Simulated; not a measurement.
# Bands by layer and vacuum level of TiN(100) with 1 of 4 top-layer N replaced by F, part 2 of 3

Aim: the bands that angle-resolved photoemission would see on TiN(100) with 1 of 4 top-layer N replaced by F, and the vacuum level.

DFT, PBE, plane-wave PAW, default files, scalar-relativistic.

So far: Starting point; Relaxing the atoms.

## 3. Bands by layer

The main run: bands along the zone's path, each state's share in the top and middle regions, the DOS and the planar potential. The cell holds 4 small cells, so the bands are unfolded.

input.yaml reads:

```yaml
crystal:
  lattice:
    - [5.9990939316, 0.0, 0.0]
    - [0.0, 5.9990939316, 0.0]
    - [0.0, 0.0, 20.363]
  atoms:
    - { symbol: F, position: [0.0, 0.0, 0.7016038674] }
    - { symbol: Ti, position: [0.2608325632, 0.2608325632, 0.652370939], spin: -0.6 }
    - { symbol: "N", position: [0.0, 0.5, 0.6614306131] }
    - { symbol: Ti, position: [0.2608325632, 0.7391674368, 0.652370939], spin: -0.6 }
    - { symbol: "N", position: [0.5, 0.0, 0.6614306131] }
    - { symbol: Ti, position: [0.7391674368, 0.2608325632, 0.652370939], spin: -0.6 }
    - { symbol: "N", position: [0.5, 0.5, 0.6592146822] }
    - { symbol: Ti, position: [0.7391674368, 0.7391674368, 0.652370939], spin: -0.6 }
    - { symbol: Ti, position: [0.0, 0.0, 0.5448422586], spin: 0.6 }
    - { symbol: "N", position: [0.2489897688, 0.2489897688, 0.5534616822] }
    - { symbol: Ti, position: [0.0, 0.5, 0.5533895076], spin: 0.6 }
    - { symbol: "N", position: [0.2489897688, 0.7510102312, 0.5534616822] }
    - { symbol: Ti, position: [0.5, 0.0, 0.5533895076], spin: 0.6 }
    - { symbol: "N", position: [0.7510102312, 0.2489897688, 0.5534616822] }
    - { symbol: Ti, position: [0.5, 0.5, 0.5512734627], spin: 0.6 }
    - { symbol: "N", position: [0.7510102312, 0.7510102312, 0.5534616822] }
    - { symbol: "N", position: [0.0, 0.0, 0.447920248] }
    - { symbol: Ti, position: [0.25, 0.25, 0.447920248], spin: -0.6 }
    - { symbol: "N", position: [0.0, 0.5, 0.447920248] }
    - { symbol: Ti, position: [0.25, 0.75, 0.447920248], spin: -0.6 }
    - { symbol: "N", position: [0.5, 0.0, 0.447920248] }
    - { symbol: Ti, position: [0.75, 0.25, 0.447920248], spin: -0.6 }
    - { symbol: "N", position: [0.5, 0.5, 0.447920248] }
    - { symbol: Ti, position: [0.75, 0.75, 0.447920248], spin: -0.6 }
    - { symbol: Ti, position: [0.0, 0.0, 0.343760743], spin: 0.6 }
    - { symbol: "N", position: [0.25, 0.25, 0.343760743] }
    - { symbol: Ti, position: [0.0, 0.5, 0.343760743], spin: 0.6 }
    - { symbol: "N", position: [0.25, 0.75, 0.343760743] }
    - { symbol: Ti, position: [0.5, 0.0, 0.343760743], spin: 0.6 }
    - { symbol: "N", position: [0.75, 0.25, 0.343760743] }
    - { symbol: Ti, position: [0.5, 0.5, 0.343760743], spin: 0.6 }
    - { symbol: "N", position: [0.75, 0.75, 0.343760743] }
magnetization:
  spin_polarized: true
kpoints:
  mp_grid: { grid: [6, 6, 1] }
scf:
  occupations: { method: fermi_dirac, width: 0.05 }
  n_extra_bands: 23
hamiltonian:
  xc: pbe
  pseudopotentials: { kind: paw }
output:
  forces: true
  write_potential: true
  volumetric_format: []
  dos:
    projected:
      site_lists:
        layer_1: [0, 1, 2, 3, 4, 5, 6, 7]
        layer_2: [8, 9, 10, 11, 12, 13, 14, 15]
        layer_3: [16, 17, 18, 19, 20, 21, 22, 23]
        other_layers: [24, 25, 26, 27, 28, 29, 30, 31]
    de: 0.05
    e_range: [-30, 12]
    method: { smearing: { sigma: 0.15, scheme: gaussian } }
  eigenstates:
    kpoints:
      - [0.0, 0.0, 0.0]
      - [-0.07142857, -0.07142857, 0.0]
      - [-0.14285714, -0.14285714, 0.0]
      - [-0.21428571, -0.21428571, 0.0]
      - [-0.28571429, -0.28571429, 0.0]
      - [-0.35714286, -0.35714286, 0.0]
      # [... 24 more points ...]
      - [0.0, -0.2, 0.0]
      - [0.0, -0.1, 0.0]
    e_range: [-8.0, 4.0]
    unfold:
      supercell_matrix: [[2, 0, 0], [0, 2, 0], [0, 0, 1]]
      layers:
        axis: 3
        edges: [0.147326, 0.412271, 0.591093, 0.591193, 0.898036]
efield:
  axis: 3
  dipole_correction: true
```

Run with:

```sh
$ dft run input.yaml --threads 4 --pin off --max-ram 8192MiB --backend cpu --events-out ev --progress --plain --runs-dir out
```

Numbers of over 12 decimals in the logs are rounded to 6 here.

What it wrote:

```text
[...]
Crystal: 32 atoms, lattice volume = 732.847 Å³
Basis set: ecut = 420 eV, 14329 PW (Γ), exchange–correlation on 90×90×288 points (8 copies of the dense FFT grid, shifted against one another)
Bands: 160, of which v1, the nominal top of the filled ones, is band 137 counted from 1 (136 counted from 0)
Symmetry: 8 space group operations
k-points: 10 of 36
[...]
Starting moments: Σ|m| = 9.6 μB on 16 of 32 sites
[...]
SCF iter   1: F=—  HF=-46659.864907 eV  |F-HF|=—  |Δ(HF+E_count)|=         —  Δρ=6.73e-2 (↑6.73e-2 ↓6.72e-2)  dr2=1.89e2  dr2_m=1.98e0  M=0.100 μB ∫|m|=1.682 μB  β_m=0.30  ethr=3.10e-3  p=0.000 e·Å  D=6.84e-7 V/Å  ΔV_dip=-0.00 eV  dr2_dipole=6.18e-3  V_vac-E_F(+/−)=7.82/7.82 eV  ⟨swp⟩=8.1  Hψ=14500  notcnv=0  defer=5
[...]
SCF iter  15: F=-46610.107748 eV  HF=-46610.107748 eV  |F-HF|=5.34e-9  |Δ(HF+E_count)|=   1.20e-8  Δρ=4.47e-7 (↑3.49e-7 ↓4.47e-7)  dr2=5.77e-9  dr2_m=2.30e-10  M=0.000 μB ∫|m|=0.000 μB  ethr=8.08e-12  p=-0.111 e·Å  D=-2.73e-2 V/Å  ΔV_dip=0.56 eV  dr2_dipole=1.30e-11  V_vac-E_F(+/−)=2.99/2.43 eV  ⟨swp⟩=28.9  Hψ=28577  notcnv=0
[...]
SCF 1 converged in 15 iterations: F = -46610.107748 eV  dr2 = 5.77e-9
[...]
NSCF: frozen V_eff on 32 k-points
efield: sawtooth ramp at fractional position 0.9727 (kept from the solve that this one continues, or follows in the run), width 0.1000; the density the first Hamiltonian is built on has a dipole p = -0.111 e·Å; the dipole correction subtracts the counter field D = -2.73e-2 V/Å, which shifts the + side's vacuum level by +0.56 eV against the − side's; the planar-averaged density in the ramp window peaks in size at 5.3e-5 e/Å³
SCF converged after 15 iterations
Magnetization: 0.0001 μB (137.0001 up, 136.9999 down)
Absolute magnetization: 0.0001 μB (∫|ρ↑−ρ↓|, with the PAW one-centre terms)
[...]
Per-site moments (μB) at R_I (Å): [(1.7252127630362488e-6, 1.002130), (2.4822708802859966e-6, 0.831845), (-6.736295215308014e-8, 0.879034), (2.4822708801858185e-6, 0.831845), (-6.73629520033745e-8, 0.879034), (2.4822708802955876e-6, 0.831845), (5.916403816199582e-7, 0.838974), (2.4822708801641306e-6, 0.831845), (1.130859793127657e-5, 0.814119), (-4.2518146029698675e-7, 0.831845), (2.154116390814941e-6, 0.874920), (-4 [...]
Free energy (F): -46610.107748 eV
[...]
Internal energy: -46609.939280 eV  (E = F + TS)
E sigma→0 (E₀):  -46610.023514 eV
Entropy (-TS):   -0.168468 eV (-5.265 meV/atom)
Fermi energy:    5.568800 eV
Dipole field:    D = -0.027323 V/Å  (p = -0.110657 e·Å, saw-weighted, corrected)
Work function:   Φ+ = 2.9881 eV   Φ− = 2.4307 eV
[...]
--- Forces (eV/Å), atoms counted from 1 ---
  atom   1  F      0.00000000     0.00000000     0.02118720
  atom   2  Ti     0.00740175     0.00740175    -0.01694205
  atom   3  N      0.00000000    -0.00000000     0.00781932
  atom   4  Ti     0.00740175    -0.00740175    -0.01694205
  atom   5  N     -0.00000000    -0.00000000     0.00781932
  atom   6  Ti    -0.00740175     0.00740175    -0.01694205
  atom   7  N     -0.00000000    -0.00000000    -0.00597547
  atom   8  Ti    -0.00740175    -0.00740175    -0.01694205
  atom   9  Ti     0.00000000    -0.00000000     0.01772930
  atom  10  N     -0.00285083    -0.00285083     0.00340577
  atom  11  Ti    -0.00000000     0.00000000     0.01153178
  atom  12  N     -0.00285083     0.00285083     0.00340577
  atom  13  Ti     0.00000000     0.00000000     0.01153178
  atom  14  N      0.00285083    -0.00285083     0.00340577
  atom  15  Ti     0.00000000    -0.00000000     0.01862707
  atom  16  N      0.00285083     0.00285083     0.00340577
  atom  17  N     -0.00000000     0.00000000    -0.99698714
  atom  18  Ti    -0.01147038    -0.01147038     0.17537797
  atom  19  N     -0.00000000    -0.00000000    -0.79151098
  atom  20  Ti    -0.01147038     0.01147038     0.17537797
  atom  21  N     -0.00000000     0.00000000    -0.79151098
  atom  22  Ti     0.01147038    -0.01147038     0.17537797
  atom  23  N     -0.00000000     0.00000000    -0.93958055
  atom  24  Ti     0.01147038     0.01147038     0.17537797
  atom  25  Ti     0.00000000    -0.00000000     2.03075632
  atom  26  N      0.06456180     0.06456180    -1.22328451
  atom  27  Ti     0.00000000    -0.00000000     1.89751237
  atom  28  N      0.06456180    -0.06456180    -1.22328451
  atom  29  Ti     0.00000000     0.00000000     1.89751237
  atom  30  N     -0.06456180     0.06456180    -1.22328451
  atom  31  Ti     0.00000000     0.00000000     1.84938148
  atom  32  N     -0.06456180    -0.06456180    -1.22328451
  max |Σ_I F_I| component: 7.19e-5 eV/Å
--- Band table (eV; the first three rows and the last of 20) ---
  k-point 0 ↑: bands = [... 133 lower, 4.8591, 5.1901, 5.2157, 5.2157, 5.5309, 5.5309, 5.5583, 6.3047, ... 19 higher]
  k-point 1 ↑: bands = [... 133 lower, 5.0166, 5.0818, 5.2713, 5.3371, 5.5232, 5.5521, 5.6275, 6.0296, ... 19 higher]
  k-point 2 ↑: bands = [... 133 lower, 5.1097, 5.2834, 5.3759, 5.4967, 5.5554, 5.6282, 5.7035, 5.7281, ... 19 higher]
  k-point 9 ↓: bands = [... 133 lower, 5.6359, 5.7467, 5.7667, 5.7667, 5.8935, 5.8935, 6.1598, 6.2241, ... 19 higher]
```

Wall time 12 min (4 threads of Intel Xeon at 2.80GHz (Skylake/Cascade Lake), shared host); peak memory 5.3 GiB.

In the SCF lines HF is the Harris–Foulkes energy and dr2 the Hartree energy of the density residual, in eV; the loop may stop once dr2 is under the threshold and the program's other checks hold. Hψ counts applications of the Hamiltonian.

This step gave:

| Item | Value |
| --- | --- |
| free energy | -46610.1077 eV |
| Fermi energy | 5.569 eV |
| zero of energy | Fermi level |
| share of occupied states in no projected shell | 0.0073 of the occupied states in the window |
| DOS at the Fermi level | 20.03 states/eV/cell |
| work function, upper face | 2.988 eV |
| work function, lower face | 2.430 eV |

A(k,E), total, spin up over k along the path and E. Zero: Fermi level.

Values in eV⁻¹, 12 rows by 16 columns, each cell a mean:
```
1.48 1.51 2.38 3.82 3.43 3.17 4.67 3.43 2.87 4.42 4.44 3.81 2.47 1.37 1.38 1.47
0.99 1.62 2.04 2.57 3.90 3.47 3.05 3.22 4.31 3.54 0.99 0.90 1.87 1.89 1.58 0.98
1.87 1.41 1.05 0.73 2.27 2.83 2.56 2.75 2.41 0.81 0.44 0.43 0.98 1.48 1.35 1.88
0.43 0.94 0.81 1.11 0.87 1.89 1.65 1.82 1.24 0.40 0.16 0.13 0.28 1.16 1.20 0.42
2.04 1.35 0.79 0.27 0.26 1.19 3.34 1.98 0.34 0.17 0.15 0.13 0.15 0.26 1.23 2.06
2.02 0.81 0.38 0.33 0.66 2.30 4.37 2.93 0.62 0.20 0.17 0.18 0.16 0.23 0.65 2.01
1.87 2.52 2.20 2.23 2.63 4.59 4.31 4.92 3.26 0.89 0.42 0.38 0.55 1.42 2.60 1.88
3.47 3.48 2.96 2.73 4.25 3.51 1.31 2.45 4.75 4.16 2.88 2.50 3.16 3.66 3.31 3.45
3.80 3.23 3.84 4.60 3.66 1.30 1.15 1.25 2.69 4.32 5.04 5.15 4.82 3.87 3.34 3.83
3.16 3.54 2.81 2.35 2.14 1.96 1.85 1.92 1.90 2.23 2.07 2.19 1.92 2.41 3.62 3.15
0.71 1.35 2.62 2.57 1.48 0.86 0.71 0.82 1.56 2.30 1.91 1.83 2.19 2.79 1.39 0.71
0.44 0.45 0.50 0.46 0.36 0.34 0.35 0.35 0.37 1.19 2.57 2.61 2.40 0.95 0.46 0.44
```
Columns: k along the path (Å⁻¹) from 0 to 3.58; rows upwards: E (eV) from -7.7 to 1.29.

A(k,E), total, spin dn over k along the path and E. Zero: Fermi level.

Ten even steps from '0' (0.10 eV⁻¹) to '9' (6.42 eV⁻¹), each cell a mean:
```
22233467644458985434677676532122322
11111234665334543346686544233111111
00122234566532223467841001322331100
23333321244576667775210000132123332
33211110124544344432000000012211233
00011000123332223231000000001211000
00021012100322222310000000000132000
11211210000032223100000000000013311
43211000000025752000000000000000234
11000000000036463000000000000000011
44210000001356965300000000000000244
23433222233579898631000000000013532
22344444444784346965210000012344222
45554433348841114596753222345555554
66556545688421112448767666666555566
55544677874111111254787777777765445
56555455432222222224446777654334665
55654333333222222231332222222346655
11134434432211112234122111223354111
00112443211100000112522333333531100
00011111100000000001253233345211000
00000000000000000000013444420000000
```
Columns: k along the path (Å⁻¹) from 0 to 3.58; rows upwards: E (eV) from -7.7 to 1.29.

A(k,E), top over k along the path and E. Zero: Fermi level.

Ten even steps from '0' (0.09 eV⁻¹) to '9' (3.41 eV⁻¹), each cell a mean:
```
33333575544579997544567675532123333
11112345555444444545665444234211111
00123246655532223356531001322432100
33333332443344445554211011131123433
44321221244433333322111111113111344
00011100124332223232100000001311000
00021011101322322321100000000132000
01211100000022122100000000000012210
32110000000013431000000000000000123
11000000000012221000000000000000011
65311000001237973100000000000001256
56754333334698689621000000000135765
22354444444742124785321111124565322
22235444447522122478865555665653222
55444555675443334446678888776533455
43434555654221112244544455555544334
33333344321222222223333333222233333
44443322222222222221234333333334444
33223222222222222222122333222233233
12234555443321112334543222344543221
23333333222222222222355555555433332
00000000000000000000012222210000000
```
Columns: k along the path (Å⁻¹) from 0 to 3.58; rows upwards: E (eV) from -7.7 to 1.29.

A(k,E), middle over k along the path and E. Zero: Fermi level.

Ten even steps from '0' (0.1 eV⁻¹) to '9' (8.0 eV⁻¹), each cell a mean:
```
11112246332234442111345343311111111
00000112433123432123463222122000000
00001111343321211245621000211110000
11111110133344445554200000021011111
11111100013333333222000000002100111
00000000123211111120000000001210000
00010011100311111210000000000121000
01211110000021112100000000000012210
22110000000013332000000000000000122
00000000000014341000000000000000000
11000000001124952100000000000000011
01111001111159896310000000000001110
11111111112594246831000000000111111
33332111125931014584211000011223333
65444433458300001437622111223334456
44433455663100000143697555677654444
66555444431111111113336898764334566
55653333333222222231222222222236755
00145434532211111234111111112254100
00001343100000000001521111112520000
00000000000000000000153111245100000
00000000000000000000014555520000000
```
Columns: k along the path (Å⁻¹) from 0 to 3.58; rows upwards: E (eV) from -7.7 to 1.29.

Peaks of A(k,E) at the labelled points: for each region the eleven nearest the zero at most, each over 6 % of that point's highest, and the highest may be left out; weight and spread sum the levels within three half widths or 0.3 eV, so near peaks share levels. Peaks of the spectral function, the first 40 of 84 rows:

| point | weight on | E (eV) | A (1/eV) | weight near the peak | rms spread of levels (eV) |
| --- | --- | --- | --- | --- | --- |
| M | total | -7.14 | 1.69 | 0.655 | 0.056 |
| M | total | -6.46 | 1.818 | 1.38 | 0.229 |
| M | total | -5.72 | 10.08 | 7.628 | 0.244 |
| M | total | -5.28 | 9.748 | 4.365 | 0.077 |
| M | total | -4.7 | 11.02 | 5.134 | 0.061 |
| M | total | -4.12 | 8.829 | 3.728 | 0.045 |
| M | total | -3.02 | 8.293 | 4.886 | 0.113 |
| M | total | -2.12 | 7.86 | 3.726 | 0.047 |
| M | total | -0.36 | 8.433 | 4.391 | 0.113 |
| M | total | 0.82 | 2.792 | 1.834 | 0.188 |
| M | top | -7.14 | 1.474 | 0.65 | 0.053 |
| M | top | -6.48 | 1.25 | 0.456 | 0.075 |
| M | top | -6.02 | 2.178 | 1.023 | 0.1 |
| M | top | -5.3 | 1.905 | 0.971 | 0.17 |
| M | top | -4.72 | 2.672 | 1.221 | 0.045 |
| M | top | -4.1 | 1.057 | 0.458 | 0.089 |
| M | top | -3.2 | 3.269 | 2.063 | 0.117 |
| M | top | -2.12 | 1.612 | 0.716 | 0.034 |
| M | top | -0.36 | 2.961 | 1.469 | 0.089 |
| M | top | 0.84 | 0.779 | 0.636 | 0.187 |
| M | middle | -5.72 | 7.843 | 4.88 | 0.193 |
| M | middle | -5.28 | 5.42 | 2.374 | 0.083 |
| M | middle | -4.7 | 6.231 | 3.025 | 0.065 |
| M | middle | -4.12 | 3.645 | 1.446 | 0.029 |
| M | middle | -3.02 | 1.536 | 0.803 | 0.116 |
| M | middle | -2.12 | 3.165 | 1.535 | 0.048 |
| M | middle | -0.36 | 2.586 | 1.377 | 0.122 |
| M | middle | 0.82 | 1.014 | 0.607 | 0.183 |
| Γ | total | -6.46 | 1.97 | 2.849 | 0.18 |
| Γ | total | -6.06 | 5.42 | 2.834 | 0.171 |
| Γ | total | -5.52 | 4.55 | 1.986 | 0.082 |
| Γ | total | -4.76 | 2.831 | 1.382 | 0.131 |
| Γ | total | -3.94 | 4.792 | 1.769 | 0.066 |
| Γ | total | -3.26 | 16.3 | 12.74 | 0.182 |
| Γ | total | -2.2 | 12.94 | 6.139 | 0.05 |
| Γ | total | -1.36 | 5.259 | 1.94 | 0 |
| Γ | total | -0.7 | 5.698 | 3.142 | 0.167 |
| Γ | total | -0.04 | 12.07 | 6.337 | 0.133 |
| Γ | total | 1.12 | 13.94 | 11.85 | 0.244 |
| Γ | top | -6.04 | 1.271 | 0.978 | 0.227 |

The DOS has structure finer than the step of the table below, so its rows give means over 1 eV, whole bins alone (the curve runs from -26.8 to 1.07 eV). Peaks (eV: height): total -24.9: 6.67, -15.2: 25.4, -14.6: 19.2, -5.1: 39.4; N 2p -5.1: 25.5; Ti 3d -15.3: 3.34, -5.1: 12.2; F 2p -6.9: 8.91; Ti 4s -15.3: 2.20, -14.6: 1.12, -6.6: 1.74, 0.3: 1.11.

* holds the states left over by the projection beside any projected weight of its own. DOS against E, zero at the Fermi level; means over each step; 7 of 8 lines; values in states/eV/cell:

| E (eV) | total | N 2p | Ti 3d | F 2p | Ti 4s | Ti 4p* | N 2s |
| --- | --- | --- | --- | --- | --- | --- | --- |
| -26 | 0 | 0 | 0 | 0 | 0 | 0 | 0 |
| -25 | 2.00 | 6.4e-4 | 0.0351 | 0.00119 | 0.0605 | 0.00757 | 2.8e-4 |
| -24 | 0.00158 | 0 | 2.8e-5 | 0 | 4.8e-5 | 6.0e-6 | 0 |
| -23 | 0 | 0 | 0 | 0 | 0 | 0 | 0 |
| -22 | 0 | 0 | 0 | 0 | 0 | 0 | 0 |
| -21 | 0 | 0 | 0 | 0 | 0 | 0 | 0 |
| -20 | 0 | 0 | 0 | 0 | 0 | 0 | 0 |
| -19 | 0 | 0 | 0 | 0 | 0 | 0 | 0 |
| -18 | 0 | 0 | 0 | 0 | 0 | 0 | 0 |
| -17 | 0.597 | 0.00199 | 0.00534 | 0 | 0.283 | 0.00878 | 0.296 |
| -16 | 6.59 | 0.0348 | 0.583 | 5.3e-5 | 1.53 | 0.157 | 4.27 |
| -15 | 18.8 | 0.0616 | 2.53 | 7.0e-4 | 1.47 | 0.394 | 14.3 |
| -14 | 4.04 | 0.0149 | 0.349 | 8.0e-4 | 0.214 | 0.0870 | 3.36 |
| -13 | 0 | 0 | 0 | 0 | 0 | 0 | 0 |
| -12 | 0 | 0 | 0 | 0 | 0 | 0 | 0 |
| -11 | 0 | 0 | 0 | 0 | 0 | 0 | 0 |
| -10 | 0 | 0 | 0 | 0 | 0 | 0 | 0 |
| -9 | 0 | 0 | 0 | 0 | 0 | 0 | 0 |
| -8 | 0.810 | 0.422 | 0.214 | 0.0291 | 0.131 | 0.00507 | 0.00942 |
| -7 | 13.8 | 5.28 | 2.55 | 4.26 | 1.36 | 0.152 | 0.154 |
| -6 | 18.0 | 11.3 | 3.86 | 0.967 | 1.24 | 0.471 | 0.190 |
| -5 | 34.0 | 22.1 | 10.4 | 0.164 | 0.461 | 0.640 | 0.210 |
| -4 | 24.3 | 16.3 | 7.11 | 0.0861 | 0.248 | 0.438 | 0.137 |
| -3 | 4.95 | 3.62 | 1.15 | 0.0251 | 0.0396 | 0.0981 | 0.0187 |
| -2 | 3.21 | 0.656 | 2.48 | 0.00985 | 0.0134 | 0.0492 | 0.00329 |
| -1 | 7.65 | 0.861 | 6.48 | 0.0548 | 0.0956 | 0.132 | 0.0256 |
| 0 | 18.2 | 1.62 | 15.3 | 0.0772 | 0.670 | 0.393 | 0.123 |

Sums over each group's atoms; a table of it gives point samples, which can step over narrow peaks. The DOS of the group by E, zero at the Fermi level; 7 of 18 lines; values in states/eV:

| E (eV) | other layers: N 2p | layer 3: N 2p | layer 2: N 2p | other layers: Ti 3d | layer 1: Ti 3d | layer 2: Ti 3d | layer 3: Ti 3d |
| --- | --- | --- | --- | --- | --- | --- | --- |
| -26 | 0 | 0 | 0 | 0 | 0 | 0 | 0 |
| -25 | 0 | 1.2e-5 | 5.9e-5 | 0 | 0.0733 | 0.00199 | 5.8e-6 |
| -24 | 0 | 0 | 0 | 0 | 0 | 0 | 0 |
| -23 | 0 | 0 | 0 | 0 | 0 | 0 | 0 |
| -22 | 0 | 0 | 0 | 0 | 0 | 0 | 0 |
| -21 | 0 | 0 | 0 | 0 | 0 | 0 | 0 |
| -20 | 0 | 0 | 0 | 0 | 0 | 0 | 0 |
| -19 | 0 | 0 | 0 | 0 | 0 | 0 | 0 |
| -18 | 0 | 0 | 0 | 0 | 0 | 0 | 0 |
| -17 | 1.0e-4 | 2.3e-5 | 4.3e-5 | 3.2e-5 | 2.7e-4 | 2.3e-4 | 2.7e-4 |
| -16 | 0.00739 | 0.0114 | 0.00973 | 0.0130 | 0.0266 | 0.121 | 0.0985 |
| -15 | 0.0168 | 0.0133 | 0.00835 | 0.478 | 0.407 | 0.422 | 0.541 |
| -14 | 4.1e-4 | 4.7e-4 | 0.00169 | 0.00661 | 0.0376 | 0.0230 | 0.00535 |
| -13 | 0 | 0 | 0 | 0 | 0 | 0 | 0 |
| -12 | 0 | 0 | 0 | 0 | 0 | 0 | 0 |
| -11 | 0 | 0 | 0 | 0 | 0 | 0 | 0 |
| -10 | 0 | 0 | 0 | 0 | 0 | 0 | 0 |
| -9 | 0 | 0 | 0 | 0 | 0 | 0 | 0 |
| -8 | 8.6e-4 | 0.00300 | 0.00598 | 4.0e-4 | 8.6e-4 | 0.00205 | 0.00199 |
| -7 | 0.388 | 2.00 | 1.91 | 0.266 | 0.895 | 0.733 | 0.803 |
| -6 | 2.41 | 3.74 | 3.92 | 0.838 | 0.799 | 1.28 | 1.11 |
| -5 | 5.34 | 7.58 | 7.73 | 2.75 | 2.38 | 2.89 | 3.61 |
| -4 | 7.64 | 2.96 | 2.66 | 2.62 | 2.15 | 1.70 | 1.44 |
| -3 | 1.05 | 0.343 | 0.272 | 0.312 | 0.130 | 0.0970 | 0.140 |
| -2 | 0.363 | 0.0931 | 0.0919 | 0.617 | 0.537 | 0.766 | 0.745 |
| -1 | 0.226 | 0.173 | 0.211 | 1.08 | 2.03 | 1.40 | 1.38 |
| 0 | 0.525 | 0.609 | 0.470 | 5.36 | 3.94 | 3.65 | 3.58 |
| 1 | 0.568 | 0.565 | 0.429 | 7.01 | 5.14 | 4.71 | 4.07 |

Simulated valence spectra by photon energy, shown to 13 eV, since a deeper line would dwarf them at some energies; the 100 % can be that line's tail at the edge; this run's widths, added to any smearing of the DOS itself: Gaussian 0.6 eV, Lorentzian 0.1 eV plus 0.05 an eV of depth. Intensity against binding energy, zero at the Fermi level; values in % of the maximum within 13 eV:

| binding energy (eV) | 21.2 eV | 60 eV | 150 eV | 1486.7 eV | 5950 eV |
| --- | --- | --- | --- | --- | --- |
| -1.0 | 0.950 | 1.35 | 1.58 | 2.08 | 1.68 |
| -0.5 | 3.15 | 5.01 | 6.14 | 6.68 | 4.17 |
| 0.0 | 19.9 | 33.5 | 41.6 | 41.3 | 21.3 |
| 0.5 | 28.4 | 49.6 | 60.5 | 56.9 | 26.1 |
| 1.0 | 21.2 | 37.1 | 44.6 | 40.0 | 15.9 |
| 1.5 | 16.3 | 26.9 | 32.4 | 29.1 | 10.8 |
| 2.0 | 11.3 | 16.3 | 19.4 | 18.3 | 7.28 |
| 2.5 | 9.35 | 10.2 | 11.1 | 11.4 | 6.07 |
| 3.0 | 20.9 | 20.6 | 19.8 | 19.7 | 11.2 |
| 3.5 | 48.2 | 48.8 | 46.0 | 43.7 | 24.1 |
| 4.0 | 76.5 | 77.2 | 75.4 | 73.0 | 40.1 |
| 4.5 | 94.1 | 94.6 | 93.8 | 92.4 | 52.3 |
| 5.0 | 98.7 | 98.5 | 98.8 | 99.5 | 61.0 |
| 5.5 | 75.7 | 76.5 | 76.9 | 84.4 | 68.0 |
| 6.0 | 56.1 | 60.3 | 61.1 | 77.9 | 86.3 |
| 6.5 | 47.4 | 62.2 | 65.1 | 85.4 | 99.6 |
| 7.0 | 36.2 | 57.7 | 61.0 | 76.9 | 86.8 |
| 7.5 | 17.9 | 27.0 | 28.6 | 39.2 | 48.5 |
| 8.0 | 6.61 | 9.10 | 9.75 | 15.4 | 19.8 |
| 8.5 | 2.95 | 4.08 | 4.48 | 8.47 | 10.5 |
| 9.0 | 1.80 | 2.55 | 2.91 | 6.87 | 8.61 |
| 9.5 | 1.27 | 1.88 | 2.26 | 6.64 | 8.49 |
| 10.0 | 0.952 | 1.52 | 1.96 | 7.07 | 9.20 |
| 10.5 | 0.749 | 1.34 | 1.86 | 8.03 | 10.6 |
| 11.0 | 0.607 | 1.28 | 1.91 | 9.63 | 12.8 |
| 11.5 | - | 1.32 | 2.14 | 12.2 | 16.3 |
| 12.0 | - | 1.49 | 2.61 | 16.3 | 22.0 |
| 12.5 | - | 1.89 | 3.54 | 23.6 | 31.8 |

[end of part 2 of 3]

[Logs are printed without paths, hosts, clocks, repeated set-up lines and the standing remarks that a program may print on its own settings, such as how far it seeks lower states.]

[Hosts, paths, dates, database ids (printed as entryN), source tags and the programs' standing remarks are cut or masked in the printed files.]

[Maps of the electrostatic potential energy from the program leave out the sawtooth potential of an applied field or a dipole correction, so their vacuum need not be flat; work functions include it.]
